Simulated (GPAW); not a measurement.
# Calculated records

```xyz
3
Lattice="3.629 0.000 0.000 -1.815 3.143 0.000 0.000 0.000 18.482" Properties=species:S:1:pos:R:3 subject="1T-IrSSe monolayer: simulated STM images" method="GPAW, PAW setups; slab in vacuum (and 1 further level or step)" program="GPAW 26.7.0" settings_of_one_run="mode pw, cutoff 400 eV, PBE, k mesh (9, 9), fermi-dirac smearing, smearing width 0.05 eV, nbands 160, dipole on, probe 5.8 Å, height 4 Å, vac 8 Å, STM (-0.5, 0.5) V" cost="2 runs, 7.9 min in all on 1 thread of Arm Neoverse V1, shared host (the runs of this entry)" notes="The cell holds an odd number of electrons, so without spin polarisation it must come out metallic and without a moment, whatever its true state. The layer’s cell and atoms come from the relaxation; spin-orbit coupling and temperature are left out." work_function_upper_and_lower_face="5.460 and 5.480 eV" dipole_along_the_normal="0.00133 e Å" corrugation_at_minus_0p5_v="0.585 Å" corrugation_at_0p5_v="0.161 Å"
Se    1.815    1.048    8.000
Ir    0.000    0.000    9.433
S     0.000    2.095   10.482
```

[Logs are printed without paths, hosts, clocks, repeated set-up lines and the standing remarks that a program may print on its own settings, such as how far it seeks lower states.]

[Hosts, paths, dates, database ids (printed as entryN), source tags and the programs' standing remarks are cut or masked in the printed files.]
